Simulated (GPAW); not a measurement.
# A GW chain in GPAW: Te2Mo (2H monolayer), part 2 of 2

Aim: the G0W0 gap of Te2Mo (2H monolayer) on LDA, step by step.

GPAW 26.7.0; LDA and many-body steps on it, plane waves. Known limits of the many-body steps: not at the basis limit; no spin-orbit coupling.

So far. Step 3 (Ground state): The gap is direct, at (0.333, 0.333, 0.000). Step 4 (Empty states on the mesh, 9×9×1 mesh, 260 bands): On this mesh the gap is 1.249 eV.

**5. Screening and self-energy, 9×9×1 mesh, 116 bands, screening to 48 eV**

Now the one-shot GW correction: screening in the RPA, then the self-energy of the levels asked for.

This step: G0W0 on LDA, plane waves, PAW.

run.py reads:

```python
import json
import numpy as np
from gpaw.mpi import world
from gpaw.response.g0w0 import G0W0

gw = G0W0('full.gpw',
    filename='gw',
    kpts=[0, 6],
    bands=(11, 15),
    ecut=48,
    nbands=116,
    truncation='2D',
    integrate_gamma='sphere',
    q0_correction=True,
    frequencies={'type': 'nonlinear', 'domega0': 0.15, 'omega2': 15.0},
    eta=0.1,
    nblocksmax=True)
gw.calculate()
res = {mode: {k: v for k, v in r.items() if k != 'sigma_eskwn'}
       for mode, r in gw.all_results.items()}

if world.rank == 0:
    with open('result.json', 'w') as f:
        json.dump(res, f, default=lambda x: x.tolist())
```

The run is started by

```bash
$ mpirun -n 4 gpaw python run.py
```

Numbers of over 12 decimals in the logs are rounded to 6 here.

Log:

```text
Using integrator: PointIntegrator
NonLinearFrequencyDescriptor(from 0.000 to 103.845 eV, 180 points)
Nonperiodic BCs:  [False False  True]
Using integrator: PointIntegrator
NonLinearFrequencyDescriptor(from 0.000 to 103.845 eV, 180 points)
Nonperiodic BCs:  [False False  True]
Applying analytical 2D correction to W:
    Evaluating Gamma point contribution to W on a 19x19x1 grid
  ___  _ _ _
 |   || | | |
 | | || | | |
 |__ ||_____|
 |___|

BZ k-points: Symmetries present (total): 12

  [... matrices ...]
81 k-points: 9 x 9 x 1 Monkhorst-Pack grid
12 k-points in the irreducible part of the Brillouin zone
       k-points in crystal coordinates                weights
   0:     0.00000000    0.00000000    0.00000000          1/81
   1:     0.11111111    0.00000000    0.00000000          6/81
   2:     0.22222222   -0.11111111    0.00000000          6/81
   3:     0.22222222    0.00000000    0.00000000          6/81
   4:     0.33333333   -0.11111111    0.00000000         12/81
   5:     0.33333333    0.00000000    0.00000000          6/81
   6:     0.33333333    0.33333333    0.00000000          2/81
   7:     0.44444444   -0.22222222    0.00000000          6/81
   8:     0.44444444   -0.11111111    0.00000000         12/81
   9:     0.44444444    0.00000000    0.00000000          6/81
          ...
  11:     0.44444444    0.44444444    0.00000000          6/81

Distributing spins, k-points and bands (1 x 2 x 4) over 1 process
Number of blocks: 4

Quasi particle states:
k-points (IBZ indices): [0, 6]
Band range: (11, 15)
  [... matrices ...]
Computational parameters:
Plane wave cut-off: 48 eV
Number of bands: 116
Coulomb cutoff: 2D
Broadening: 0.1 eV

fxc modes: GW
Kernel: RPA
Using full-frequency real axis integration
Summing all q:

Calculating screened Coulomb potential
2D Coulomb truncation
NonLinearFrequencyDescriptor(from 0.000 to 103.845 eV, 180 points)
Removing empty qpoint cache files...

Calculating chi0 body with:
    Ground state adapter containing:
    Number of spins: 1
    Number of kpoints: 81
    Number of irreducible kpoints: 12
    Number of completely occupied states: 13
    Number of partially occupied states: 13
    Occupied states memory: 4.820251 M / cpu

    Linear response parametrization:
    q_c: [0.0, 0.0, 0.0]
    Number of frequency points: 180
    Planewave cutoff: 48.0
    Number of bands: 116
    Number of planewaves: 95
    Broadening (eta): 0.1
    comm.size: 4
    kncomm.size: 1
    blockcomm.size: 4

    Memory estimate of potentially large arrays:
        chi0_wGG: 6.196976 M / cpu
Integrating chi0 body.

Symmetries of q_c:
    Direct symmetries (Uq -> q): 12
    Indirect symmetries (TUq -> q): 12
In total 24 allowed symmetries.

  [... matrices ...]
12 groups of equivalent kpoints. 85.185185% reduction.

Integral kind: spectral function
Integrating chi0 head and wings.

Symmetries of q_c:
    Direct symmetries (Uq -> q): 12
    Indirect symmetries (TUq -> q): 12
In total 24 allowed symmetries.

  [... matrices ...]
12 groups of equivalent kpoints. 85.185185% reduction.

Integral kind: spectral function wings

Calculating chi0 body with:
    Ground state adapter containing:
    Number of spins: 1
    Number of kpoints: 81
    Number of irreducible kpoints: 12
    Number of completely occupied states: 13
    Number of partially occupied states: 13
[... the further q-points ...]

Results:
f:      Occupation numbers
eps:     KS-eigenvalues [eV]
vxc:     KS vxc [eV]
exx:     Exact exchange [eV]
sigma:   Self-energies [eV]
dsigma:  Self-energy derivatives
Z:       Renormalization factors
qp:      QP-energies [eV]

k-point 0 (0): (0.000, 0.000, 0.000)                GW
band       f     eps     vxc     exx   sigma  dsigma       Z      qp
                                                                   GW
  11   1.000   0.261 -19.321 -19.889   1.543  -0.391   0.719   0.961
  12   1.000   0.473 -17.103 -17.767   1.332  -0.405   0.712   0.948
  13   0.000   4.481 -17.312 -12.631  -3.005  -0.423   0.703   5.658
  14   0.000   4.481 -17.312 -12.631  -3.005  -0.423   0.703   5.658

k-point 1 (6): (0.333, 0.333, 0.000)                GW
band       f     eps     vxc     exx   sigma  dsigma       Z      qp
                                                                   GW
  11   1.000  -0.674 -16.607 -18.478   2.263  -0.435   0.697  -0.402
  12   1.000   1.074 -18.261 -18.166   0.835  -0.403   0.713   1.736
  13   0.000   2.323 -20.031 -15.422  -2.624  -0.408   0.710   3.734
  14   0.000   2.961 -17.410 -12.853  -2.822  -0.384   0.723   4.215
```

Wall time 2.5 min (4 MPI ranks of Arm Neoverse V1, shared host); peak memory 1.9 GiB; 10 min of CPU time.

This step gave:

| Item | Value |
| --- | --- |
| G0W0 gap on the points computed | 1.997 eV |
| least direct G0W0 gap on the computed points | 1.997 eV |
| Z at the valence top | 0.7128 |
| Z at the conduction bottom | 0.7105 |
| starting gap on the mesh | 1.249 eV |
| k of the valence top | 0.3333, 0.3333, 0 |
| k of the conduction bottom | 0.3333, 0.3333, 0 |

The gap on the mesh goes from 1.25 eV to 2.00 eV, a correction of +0.75 eV.

Limits: finite bands, cutoff and mesh; no spin-orbit coupling. v1 is the top filled band, c1 the lowest empty one. The levels before and after the correction (eV, zero at the valence-band top of each column):

```
           conduction bottom  valence top
Kohn-Sham               1.25         0.00
     G0W0               2.00         0.00
```

```
                        level  energy (eV)
Kohn-Sham  (0.333 0.333 0) v2       -1.749
Kohn-Sham  (0.333 0.333 0) v1        0.000
Kohn-Sham  (0.333 0.333 0) c1        1.249
Kohn-Sham  (0.333 0.333 0) c2        1.887
     G0W0  (0.333 0.333 0) v2       -2.138
     G0W0  (0.333 0.333 0) v1        0.000
     G0W0  (0.333 0.333 0) c1        1.997
     G0W0  (0.333 0.333 0) c2        2.479
```

**6. Where the time went**

Times are wall times on 4 MPI ranks of Arm Neoverse V1, shared host, good to a factor of about two.

```
                     step     time  share  memory (GiB)
               relaxation     63 s   19 %          0.98
             ground state     10 s    3 %          0.72
 empty states on the mesh  1.8 min   33 %           4.3
screening and self-energy  2.5 min   45 %           1.9
```

**7. Outcome**

| Property | Result |
| --- | --- |
| LDA gap | 1.25 eV, direct |
| G0W0 gap on the mesh | 2.00 eV |
| GW settings | 9×9×1 mesh, 116 bands, screening to 48 eV, full frequency, Hilbert transform |
| known limits | not at the basis limit; no spin-orbit coupling |

G0W0 moves the gap on the mesh from 1.25 eV to 2.00 eV (+0.75 eV), with Z of 0.71 and 0.71 at the edges. Only 2 of the mesh's irreducible points were corrected, so a valley elsewhere could overtake. Against experiment, by G0W0@LDA: the direct gap of 2.00 eV lies +0.82 eV from the measured 1.175 eV (exciton, 4 K, encapsulated, 2019); the direct gap of 2.00 eV lies +0.65 eV from the measured 1.352 ± 0.003 eV (electronic, 4 K, encapsulated, 2019); the gap of 2.00 eV lies +0.10 eV from the measured 1.9 eV (electronic, 9 K, on HOPG, 2023); the direct gap of 2.00 eV lies +0.90 eV from the measured 1.1 eV (exciton, 300 K, on SiO2/Si, 2016). An exciton line or allowed optical edge lies below the quasiparticle gap by the binding energy; a forbidden edge can push the onset above it. The computed sheet is free-standing; a substrate or cover screens it further and lowers both gap and binding, while the exciton line moves little. The calculation has static nuclei and no excitons; a measured gap holds zero-point and thermal motion, which mostly lowers it. A miss this large is more than these effects usually give: the weak screening of a free sheet binds excitons tightly, and optical edges lie far under the quasiparticle gap. With atoms this heavy the missing spin-orbit coupling can matter too. Bands and cutoff are finite, so the gap is not at the basis limit. The miss can reach some tenths of an eV and take either sign; the mesh is an error of its own. These stock PAW sets were not made for GW; the filled d or f shell of Te lies in the frozen core, which bears on start and correction. In the G0W0 run levels were corrected at 2 k points alone, so a gap called «on the mesh» is the least over those, and an edge elsewhere would be missed.

[Paths, hosts, dates, memory and timing lines, banners, echoed tables and standing remarks are left out of the program output.]

[Logs are printed without paths, hosts, clocks, repeated set-up lines and the standing remarks that a program may print on its own settings, such as how far it seeks lower states.]

[Runs of the session that timed out or met a known fault of the program may be left out.]

[Hosts, paths, dates, database ids (printed as entryN), source tags and the programs' standing remarks are cut or masked in the printed files.]
